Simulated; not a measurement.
# Cr(100) / 3 layers MgO / Cr(100): current against voltage

Aim: the current through Cr(100) / 3 layers MgO / Cr(100) against voltage, with the density solved under bias.

Main program and level: unnamed code; plane-wave DFT, PBE+D3(BJ), PAW files; relaxation of a short slab with its lowest layers held; PAW set soft_1, in the first sound run; inputs show where later runs differ.

### 1. Set-up

The cell holds 14 atoms: 8 Cr, 3 O and 3 Mg. Cell: a = 2.884 Å, b = 2.884 Å, c = 32.259 Å, α = 90.0°, β = 90.0°, γ = 90.0°. It derives from MgO and Cr. Vacuum lies along c.

### 2. Relaxation of a short slab

The distances at the junction aren't known in advance. A short slab of four layers a side finds them cheaply; its lowest layers are held. D3(BJ) dispersion is added in case the barrier binds weakly; it also acts between the metal's atoms, where it tends to overbind.

Contents of input.yaml:

```yaml
crystal:
  lattice:
    - [2.8839, 0.0, 0.0]
    - [0.0, 2.8839, 0.0]
    - [0.0, 0.0, 32.2591532692]
  atoms:
    - { symbol: Cr, position: [0.5, 0.5, 0.1859937225] }
    - { symbol: Cr, position: [0.0, 0.0, 0.2306926638] }
    - { symbol: Cr, position: [0.5, 0.5, 0.2753916052] }
    - { symbol: Cr, position: [0.0, 0.0, 0.3200905465] }
    - { symbol: O, position: [0.0, 0.0, 0.3860800445] }
    - { symbol: Mg, position: [0.5, 0.5, 0.3860800445] }
    - { symbol: O, position: [0.5, 0.5, 0.4535015694] }
    - { symbol: Mg, position: [0.0, 0.0, 0.4535015694] }
    - { symbol: O, position: [0.0, 0.0, 0.5209230942] }
    - { symbol: Mg, position: [0.5, 0.5, 0.5209230942] }
    - { symbol: Cr, position: [0.0, 0.0, 0.5869125923] }
    - { symbol: Cr, position: [0.5, 0.5, 0.6316115336] }
    - { symbol: Cr, position: [0.0, 0.0, 0.676310475] }
    - { symbol: Cr, position: [0.5, 0.5, 0.7210094163] }
kpoints:
  mp_grid: { grid: [9, 9, 1] }
hamiltonian:
  xc: pbe
  dispersion: d3bj
  pseudopotentials: { kind: paw, paw: { folder: soft_1 } }
scf:
  occupations: { method: fermi_dirac, width: 0.1 }
relax:
  f_tol: 0.03
  max_steps: 80
  constraints: [{ sites: [0, 1] }]
output:
  write_potential: true
  write_density: true
  volumetric_format: npy
```

The run is started by

```
dft run input.yaml --threads 4 --pin off --max-ram 15360MiB --backend cpu --events-out ev --progress --plain --runs-dir out
```

Numbers of over 12 decimals in the logs are rounded to 6 here.

The program printed:

```text
Warning: crystal.symmetry: narrowed to the stabiliser of the relax constraints — unitary ops 16 → 8; lowered at sites 0, 1, 12, 13 (the operations that carried what is held of a site onto what its image site leaves free; the constrained walk keeps no symmetry that its constraints do not admit)
Engine: dft, aarch64-unknown-linux-gnu
Pseudopotentials: kind: paw
Pseudopotential: Cr, paw, valence charge 14, recommended cutoff 420 eV (normal), soft_1/Cr.paw
Pseudopotential: O, paw, valence charge 6, recommended cutoff 420 eV (normal), soft_1/O.paw
Pseudopotential: Mg, paw, valence charge 10, recommended cutoff 420 eV (normal), soft_1/Mg.paw
Functional definition: PBE
  parameter kappa = 0.804
  parameter beta = 0.066725
  exchange = pbe_x(kappa = kappa, mu = beta*pi^2/3)
  correlation = pbe_c(beta = beta)
Crystal: 14 atoms, lattice volume = 268.295 Å³
Basis set: ecut = 420 eV, 5215 PW (Γ), exchange–correlation on 40×40×432 points (8 copies of the dense FFT grid, shifted against one another)
Bands: 96, of which v1, the nominal top of the filled ones, is band 80 counted from 1 (79 counted from 0)
Symmetry: 8 space group operations
k-points: 15 of 81
Non-local potential: Cr, projectors of the file, l = 0: 3, l = 1: 2, l = 2: 3, l = 3: 1
Non-local potential: O, projectors of the file, l = 0: 2, l = 1: 2, l = 2: 1
Non-local potential: Mg, projectors of the file, l = 0: 3, l = 1: 2, l = 2: 1
PAW form: soft (Blöchl's): semilocal exchange-correlation on the pseudo side does not see the compensation charge
PAW one-centre angular grid: Cr, 590 points (default); XC on 64 Gauss nodes
PAW one-centre angular grid: O, 110 points (default); XC on 64 Gauss nodes
PAW one-centre angular grid: Mg, 110 points (default); XC on 64 Gauss nodes
Initial density: superposition of atomic densities (neutral atoms: chi_scale 0, normalization atom)
Initial wavefunctions: pseudopotential atomic-orbital guess
Functional: x = pbe(κ = 0.804, μ = 0.219515), c = pbe(β = 0.066725)
SCF iter   1: F=—  HF=-34522.055308 eV  |F-HF|=—  |Δ(HF+E_count)|=         —  Δρ=1.81e-1  dr2=2.18e2  ethr=3.10e-3  ⟨swp⟩=7.3  Hψ=6397  notcnv=0
preconditioner: auto → LDOS  [metal: Δε(μ)=0.102 eV  Ē_g=7.188 eV  σ=0.100 eV  W_gap=0.25  n_scr=76 (ndim 8)  ℏωp=19.2 eV  f_vac=0.369  D(μ)=10.46/eV (n_scr^D=86)  β→1.0]
SCF iter   2: F=—  HF=-34540.546748 eV  |F-HF|=—  |Δ(HF+E_count)|=    1.85e1  Δρ=2.99e-1  dr2=5.37e2  ethr=3.10e-3  ⟨swp⟩=5.7  Hψ=4373  notcnv=0  recentre
SCF iter   3: F=—  HF=-34503.010544 eV  |F-HF|=—  |Δ(HF+E_count)|=    3.75e1  Δρ=5.76e-2  dr2=1.85e1  ethr=3.10e-3  ⟨swp⟩=5.3  Hψ=4305  notcnv=0
SCF iter   4: F=—  HF=-34501.903650 eV  |F-HF|=—  |Δ(HF+E_count)|=    1.11e0  Δρ=1.89e-2  dr2=2.28e0  ethr=3.10e-3  ⟨swp⟩=2.4  Hψ=2228  notcnv=0
SCF iter   5: F=—  HF=-34501.832002 eV  |F-HF|=—  |Δ(HF+E_count)|=   7.16e-2  Δρ=1.76e-2  dr2=3.06e0  ethr=1.43e-3  ⟨swp⟩=2.9  Hψ=2412  notcnv=0
SCF iter   6: F=—  HF=-34501.825119 eV  |F-HF|=—  |Δ(HF+E_count)|=   6.88e-3  Δρ=1.13e-2  dr2=1.24e0  ethr=1.43e-3  ⟨swp⟩=2.7  Hψ=1641  notcnv=0
SCF iter   7: F=—  HF=-34501.805191 eV  |F-HF|=—  |Δ(HF+E_count)|=   1.99e-2  Δρ=1.78e-3  dr2=1.63e-2  ethr=7.77e-4  ⟨swp⟩=2.3  Hψ=2117  notcnv=0
SCF iter   8: F=—  HF=-34501.804472 eV  |F-HF|=—  |Δ(HF+E_count)|=   7.20e-4  Δρ=7.14e-4  dr2=1.65e-3  ethr=1.02e-5  ⟨swp⟩=2.0  Hψ=2055  notcnv=0
SCF iter   9: F=—  HF=-34501.804825 eV  |F-HF|=—  |Δ(HF+E_count)|=   3.53e-4  Δρ=5.04e-4  dr2=2.32e-3  ethr=1.03e-6  ⟨swp⟩=2.1  Hψ=2058  notcnv=0
SCF iter  10: F=—  HF=-34501.804806 eV  |F-HF|=—  |Δ(HF+E_count)|=   1.91e-5  Δρ=2.14e-4  dr2=4.37e-4  ethr=1.03e-6  ⟨swp⟩=2.0  Hψ=1590  notcnv=0
SCF iter  11: F=-34501.804799 eV  HF=-34501.804798 eV  |F-HF|=1.69e-6  |Δ(HF+E_count)|=   8.54e-6  Δρ=3.99e-5  dr2=4.91e-6  ethr=1.41e-8  ⟨swp⟩=12.5  Hψ=13895  notcnv=0
SCF 1 converged in 11 iterations: F = -34501.804799 eV  dr2 = 4.91e-6
  Residual-converged pass: ⟨swp⟩=1.0  Hψ=1500  notcnv=0  max |occ|·‖R‖ = 7.0e-9 eV (tolerance 1.0e-8 eV)  dr2=4.91e-6  dr2_onsite=3.04e-7  max |Δocc| = 3.5e-11
  greatest PAW one-centre occupation: 1.000 electrons in one spin orbital (limit 2), on the Cr atom at site 12 (counted from 0), in its partial waves of l = 0
relax step   1: F+E_penalty+E_count = -34501.80479938 eV  Δ(F+E_penalty+E_count) = +0.000e0 eV  max|allowed force component| = 1.636e0 eV/Å  Δτ_max = 0.0000 Å  (11 SCF iters, dr2 threshold 2.25e-5 eV, accepted)
Initial density: handed on by an earlier stage of this run
Initial wavefunctions: those handed on with the density
SCF iter   1: F=—  HF=-34502.578146 eV  |F-HF|=—  |Δ(HF+E_count)|=         —  Δρ=4.40e-2  dr2=2.59e1  ethr=3.10e-3  ⟨swp⟩=4.9  Hψ=3464  notcnv=0
preconditioner: auto → LDOS  [metal: Δε(μ)=0.004 eV  Ē_g=5.588 eV  σ=0.100 eV  W_gap=0.01  n_scr=76 (ndim 8)  ℏωp=19.2 eV  f_vac=0.379  D(μ)=13.95/eV (n_scr^D=122)  β→1.0]
SCF iter   2: F=—  HF=-34502.344561 eV  |F-HF|=—  |Δ(HF+E_count)|=   2.34e-1  Δρ=2.40e-2  dr2=2.47e0  ethr=3.10e-3  ⟨swp⟩=2.0  Hψ=1867  notcnv=0
SCF iter   3: F=—  HF=-34502.290743 eV  |F-HF|=—  |Δ(HF+E_count)|=   5.38e-2  Δρ=1.53e-2  dr2=9.99e-1  ethr=1.55e-3  ⟨swp⟩=2.7  Hψ=1930  notcnv=0
SCF iter   4: F=—  HF=-34502.260440 eV  |F-HF|=—  |Δ(HF+E_count)|=   3.03e-2  Δρ=1.97e-3  dr2=1.23e-2  ethr=6.24e-4  ⟨swp⟩=2.5  Hψ=1853  notcnv=0
SCF iter   5: F=—  HF=-34502.258873 eV  |F-HF|=—  |Δ(HF+E_count)|=   1.57e-3  Δρ=6.40e-4  dr2=5.56e-3  ethr=7.71e-6  ⟨swp⟩=2.9  Hψ=1973  notcnv=0
SCF iter   6: F=—  HF=-34502.259014 eV  |F-HF|=—  |Δ(HF+E_count)|=   1.41e-4  Δρ=2.34e-4  dr2=5.12e-4  ethr=3.48e-6  ⟨swp⟩=1.7  Hψ=1597  notcnv=0
SCF iter   7: F=—  HF=-34502.259073 eV  |F-HF|=—  |Δ(HF+E_count)|=   5.82e-5  Δρ=1.30e-4  dr2=6.18e-5  ethr=6.25e-8  ⟨swp⟩=12.0  Hψ=14006  notcnv=0
SCF iter   8: F=—  HF=-34502.259092 eV  |F-HF|=—  |Δ(HF+E_count)|=   1.94e-5  Δρ=1.11e-4  dr2=4.44e-5  ethr=3.86e-8  ⟨swp⟩=13.1  Hψ=13968  notcnv=0
SCF iter   9: F=-34502.259086 eV  HF=-34502.259092 eV  |F-HF|=6.14e-6  |Δ(HF+E_count)|=   2.11e-8  Δρ=2.95e-5  dr2=8.63e-6  ethr=2.78e-8  ⟨swp⟩=12.3  Hψ=13068  notcnv=0
[...]
WARN: dispersion: an atom stands within reach of a switch of its C6 between two reference coordination numbers of its element: through that C6 alone, e_disp changes by 0.025 eV or more while the distances to its neighbours run over a stretch of 0.05 Å that contains this geometry (sites counted from 0 in the run's list of atoms or, in a supercell that it derives, in that cell's: here a list of 14) — site 0 (Cr): coordination number 6.589 (about 6.15 to 7.03 with every neighbour 0.05 Å farther or nearer), switch near 6.223 between the references 10.619 (weight 1.00) and 1.827 (weight 0.00), e_disp changing by some 0.20 eV. [rest of the remark cut]
SCF 3 converged in 8 iterations: F = -34502.562583 eV  dr2 = 5.83e-5
  greatest PAW one-centre occupation: 1.000 electrons in one spin orbital (limit 2), on the Cr atom at site 2 (counted from 0), in its partial waves of l = 0
relax step   3: F+E_penalty+E_count = -34502.56258307 eV  Δ(F+E_penalty+E_count) = -3.035e-1 eV  max|allowed force component| = 5.306e-1 eV/Å  Δτ_max = 0.1924 Å  (8 SCF iters, dr2 threshold 1.00e-4 eV, accepted)
[...]
relax step   4: F+E_penalty+E_count = -34502.65083097 eV  Δ(F+E_penalty+E_count) = -8.825e-2 eV  max|allowed force component| = 1.965e-1 eV/Å  Δτ_max = 0.2000 Å  (9 SCF iters, dr2 threshold 4.55e-5 eV, accepted)
[...]
relax step   5: F+E_penalty+E_count = -34502.69342461 eV  Δ(F+E_penalty+E_count) = -4.259e-2 eV  max|allowed force component| = 5.214e-2 eV/Å  Δτ_max = 0.2000 Å  (11 SCF iters, dr2 threshold 5.29e-6 eV, accepted)
[...]
relax step   6: F+E_penalty+E_count = -34502.69748481 eV  Δ(F+E_penalty+E_count) = -4.060e-3 eV  max|allowed force component| = 5.466e-2 eV/Å  Δτ_max = 0.0949 Å  (12 SCF iters, accepted)
[...]
relax step   7: F+E_penalty+E_count = -34502.69744582 eV  Δ(F+E_penalty+E_count) = +3.899e-5 eV  max|allowed force component| = 6.551e-2 eV/Å  Δτ_max = 0.0186 Å  (9 SCF iters, rejected (line search))
SCF iter   1: F=—  HF=-34502.698495 eV  |F-HF|=—  |Δ(HF+E_count)|=         —  Δρ=1.46e-3  dr2=4.15e-2  ethr=2.49e-4  ⟨swp⟩=2.1  Hψ=2378  notcnv=0
preconditioner: auto → LDOS  [metal: Δε(μ)=0.008 eV  Ē_g=5.637 eV  σ=0.100 eV  W_gap=0.02  n_scr=76 (ndim 8)  ℏωp=19.2 eV  f_vac=0.400  D(μ)=13.52/eV (n_scr^D=114)  β→1.0]
SCF iter   2: F=—  HF=-34502.697993 eV  |F-HF|=—  |Δ(HF+E_count)|=   5.01e-4  Δρ=1.23e-3  dr2=8.46e-3  ethr=2.59e-5  ⟨swp⟩=2.1  Hψ=1839  notcnv=0
SCF iter   3: F=—  HF=-34502.697624 eV  |F-HF|=—  |Δ(HF+E_count)|=   3.70e-4  Δρ=5.43e-4  dr2=1.13e-3  ethr=5.29e-6  ⟨swp⟩=2.0  Hψ=1929  notcnv=0
SCF iter   4: F=—  HF=-34502.697560 eV  |F-HF|=—  |Δ(HF+E_count)|=   6.40e-5  Δρ=7.35e-5  dr2=1.39e-5  ethr=7.04e-7  ⟨swp⟩=2.0  Hψ=1853  notcnv=0
SCF iter   5: F=—  HF=-34502.697971 eV  |F-HF|=—  |Δ(HF+E_count)|=   4.11e-4  Δρ=3.29e-5  dr2=7.69e-6  ethr=8.70e-9  ⟨swp⟩=3.0  Hψ=3193  notcnv=0
SCF iter   6: F=—  HF=-34502.697972 eV  |F-HF|=—  |Δ(HF+E_count)|=   5.70e-7  Δρ=1.15e-5  dr2=1.18e-6  ethr=4.81e-9  ⟨swp⟩=2.0  Hψ=1727  notcnv=0
SCF iter   7: F=—  HF=-34502.697972 eV  |F-HF|=—  |Δ(HF+E_count)|=   2.06e-7  Δρ=7.79e-6  dr2=6.11e-7  ethr=7.38e-10  ⟨swp⟩=2.0  Hψ=1953  notcnv=0
SCF iter   8: F=—  HF=-34502.697972 eV  |F-HF|=—  |Δ(HF+E_count)|=   3.51e-8  Δρ=3.68e-6  dr2=1.11e-7  ethr=3.82e-10  ⟨swp⟩=1.9  Hψ=1582  notcnv=0
SCF iter   9: F=-34502.697972 eV  HF=-34502.697972 eV  |F-HF|=1.51e-9  |Δ(HF+E_count)|=   1.04e-8  Δρ=1.17e-6  dr2=5.48e-9  ethr=6.25e-11  ⟨swp⟩=10.1  Hψ=9941  notcnv=0
SCF 8 converged in 9 iterations: F = -34502.697972 eV  dr2 = 5.48e-9
relax step   8: F+E_penalty+E_count = -34502.69797187 eV  Δ(F+E_penalty+E_count) = -4.871e-4 eV  max|allowed force component| = 1.187e-2 eV/Å  Δτ_max = 0.0093 Å  (9 SCF iters, accepted)
NSCF: frozen V_eff on 15 k-points
the band table was solved once a step of the walk had ended and its energy, with any forces and stress, was formed, with the checks that follow a solve (6081 applications of the Hamiltonian). They found nothing against the state; the energy, forces and stress were not computed again (output.eigenvalues in the input reference)
WARN: The output density's exchange-correlation potential varies sharply where the density is thin. Do not read a vacuum level from v_tot or v_xc, or from such a field of the output density. On a cell that repeats whose density bears no net charge and no dipole along the vacuum's axis use v_es (v_loc + v_h of the components); under efield.dipole_correction with no amplitude use v_es + v_field, which holds any externa [...]
SCF converged after 9 iterations
Free energy (F): -34502.697972 eV
Harris-Foulkes:  -34502.697972 eV  (|F-HF|=1.51e-9)
Internal energy: -34502.259174 eV  (E = F + TS)
E sigma→0 (E₀):  -34502.478573 eV
Entropy (-TS):   -0.438798 eV (-31.343 meV/atom)
Fermi energy:    7.331536 eV
--- Per-component energies (eV) ---
  E_band       = -3554.605318
  E_kinetic    = 3158.795800
  E_local      = -279835.523842  (includes V_loc(G=0)·N_el)
  E_nonlocal   = 1085.636518
  E_hartree    = 138013.323204
  E_xc         = -1227.404233
  E_vxc        = -1564.657181  (∫ρ·V_xc dr)
  E_paw        = -11144.701202  (= ΣΔE_a)
  E_vpaw       = -2425.508005  (= ΣTr[D̂ρ^β])
  E_aug_tail   = 0.007992  (compensation charges beyond the density's cutoff)
  E_ewald      = 115452.475684
  E_disp       = -4.869094  (pairwise vdW)
  E_smearing   = -0.438798  (= −TS)
  E_closure    = 0.000000  (closes the sum)
  Σ components = -34502.697972   (vs F -34502.697972, Δ=0.00e0)
--- Forces (eV/Å), atoms counted from 1 ---
  atom   1  Cr     0.00000000     0.00000000     1.84822106
  atom   2  Cr    -0.00000000     0.00000000    -1.86836153
  atom   3  Cr     0.00000000     0.00000000     0.00021807
  atom   4  Cr    -0.00000000     0.00000000    -0.00084125
  atom   5  O      0.00000000    -0.00000000     0.00273967
  atom   6  Mg    -0.00000000    -0.00000000    -0.00142416
  atom   7  O      0.00000000     0.00000000     0.01183089
  atom   8  Mg     0.00000000    -0.00000000     0.00755093
  atom   9  O     -0.00000000    -0.00000000    -0.01186859
  atom  10  Mg     0.00000000     0.00000000     0.00437381
  atom  11  Cr     0.00000000    -0.00000000     0.00398570
  atom  12  Cr     0.00000000     0.00000000     0.00344367
  atom  13  Cr     0.00000000    -0.00000000     0.00233756
  atom  14  Cr    -0.00000000     0.00000000    -0.00228428
  max |Σ_I F_I| component: 7.84e-5 eV/Å
--- Band table (eV; the first three rows and the last of 15) ---
  k-point 0: bands = [... 76 lower, 7.1156, 7.1156, 7.1585, 7.1757, 7.1757, 7.2242, 7.6128, 7.6816, ... 12 higher]
  k-point 1: bands = [... 76 lower, 7.0718, 7.1577, 7.2062, 7.2276, 7.3382, 7.3726, 7.4529, 7.6542, ... 12 higher]
  k-point 2: bands = [... 76 lower, 6.8508, 7.0968, 7.1103, 7.1970, 7.2556, 7.3513, 7.8115, 7.9911, ... 12 higher]
  k-point 14: bands = [... 76 lower, 7.5991, 7.8406, 7.9706, 8.0512, 8.2178, 8.3820, 8.4401, 8.5132, ... 12 higher]
--- Relaxed structure (8 steps of the walk, 7 accepted, 0 SCFs on fresh bases) ---
  F+E_penalty+E_count = -34502.69797187 eV   max|allowed force component| = 1.187e-2 eV/Å
  atoms:
    - { symbol: Cr, position: [0.5, 0.5, 0.185994] }
    - { symbol: Cr, position: [0.0, 0.0, 0.230693] }
    - { symbol: Cr, position: [0.5, 0.5, 0.276451] }
    - { symbol: Cr, position: [-1.3293963927492036e-17, 0.0, 0.313974] }
    - { symbol: O, position: [-1.6943434945686146e-17, 0.0, 0.378284] }
    - { symbol: Mg, position: [0.5, 0.5, 0.376160] }
    - { symbol: O, position: [0.5, 0.5, 0.443813] }
    - { symbol: Mg, position: [-2.0733765085945973e-17, 0.0, 0.443961] }
    - { symbol: O, position: [-2.476916816258873e-17, 0.0, 0.509526] }
    - { symbol: Mg, position: [0.5, 0.5, 0.511833] }
    - { symbol: Cr, position: [-2.781772716458494e-17, 0.0, 0.574113] }
    - { symbol: Cr, position: [0.5, 0.5, 0.609211] }
    - { symbol: Cr, position: [-3.728041002644226e-17, 0.0, 0.659157] }
    - { symbol: Cr, position: [0.5, 0.5, 0.694046] }
```

Wall time 2.2 min (4 threads of Arm Neoverse V1, shared host); peak memory 0.95 GiB; 8.7 min of CPU time.

This run has no spin polarisation, although Cr can carry a moment.

The steps of the relaxation:

```csv
step,energy less that of the first step (eV),largest force component (eV/Å)
1,0.0000,1.6357
2,-0.4543,1.3203
3,-0.7578,0.5306
4,-0.8460,0.1965
5,-0.8886,0.0521
6,-0.8927,0.0547
7,-0.8926,0.0655
8,-0.8932,0.0119
```

Relaxation step 7 was tried and not accepted.

The atoms that moved most (Å):

```csv
atom,dx,dy,dz,length
Cr14,0.000,0.000,-0.870,0.870
Cr12,0.000,0.000,-0.723,0.723
Cr13,0.000,0.000,-0.553,0.553
Cr11,0.000,0.000,-0.413,0.413
O9,0.000,0.000,-0.368,0.368
Mg6,0.000,0.000,-0.320,0.320
O7,0.000,0.000,-0.313,0.313
Mg8,0.000,0.000,-0.308,0.308
```

Final coordinates:

```cif
data_structure
_symmetry_space_group_name_H-M 'P 1'
_symmetry_Int_Tables_number 1
_cell_length_a 2.8839
_cell_length_b 2.8839
_cell_length_c 32.2592
_cell_angle_alpha 90.000
_cell_angle_beta 90.000
_cell_angle_gamma 90.000
_cell_volume 268.30
loop_
_atom_site_label
_atom_site_type_symbol
_atom_site_fract_x
_atom_site_fract_y
_atom_site_fract_z
_atom_site_occupancy
Cr1 Cr 0.50000 0.50000 0.18599 1
Cr2 Cr 0.00000 0.00000 0.23069 1
Cr3 Cr 0.50000 0.50000 0.27645 1
Cr4 Cr 0.00000 0.00000 0.31397 1
O5 O 0.00000 0.00000 0.37828 1
Mg6 Mg 0.50000 0.50000 0.37616 1
O7 O 0.50000 0.50000 0.44381 1
Mg8 Mg 0.00000 0.00000 0.44396 1
O9 O 0.00000 0.00000 0.50953 1
Mg10 Mg 0.50000 0.50000 0.51183 1
Cr11 Cr 0.00000 0.00000 0.57411 1
Cr12 Cr 0.50000 0.50000 0.60921 1
Cr13 Cr 0.00000 0.00000 0.65916 1
Cr14 Cr 0.50000 0.50000 0.69405 1
```

Numbers from this step:

| Property | Result |
| --- | --- |
| free energy | -34502.6980 eV |
| energy at zero smearing | -34502.4786 eV |
| Fermi energy | 7.332 eV |

One spacing between layers goes from 1.44 Å at the start to 1.13 Å. The largest force component on a free atom ends at 0.012 eV/Å, under the tolerance of 0.03, after 8 steps.

(Continued in part 2 of 2.)

[Logs are printed without paths, hosts, clocks, repeated set-up lines and the standing remarks that a program may print on its own settings, such as how far it seeks lower states.]

[Hosts, paths, dates, database ids (printed as entryN), source tags and the programs' standing remarks are cut or masked in the printed files.]
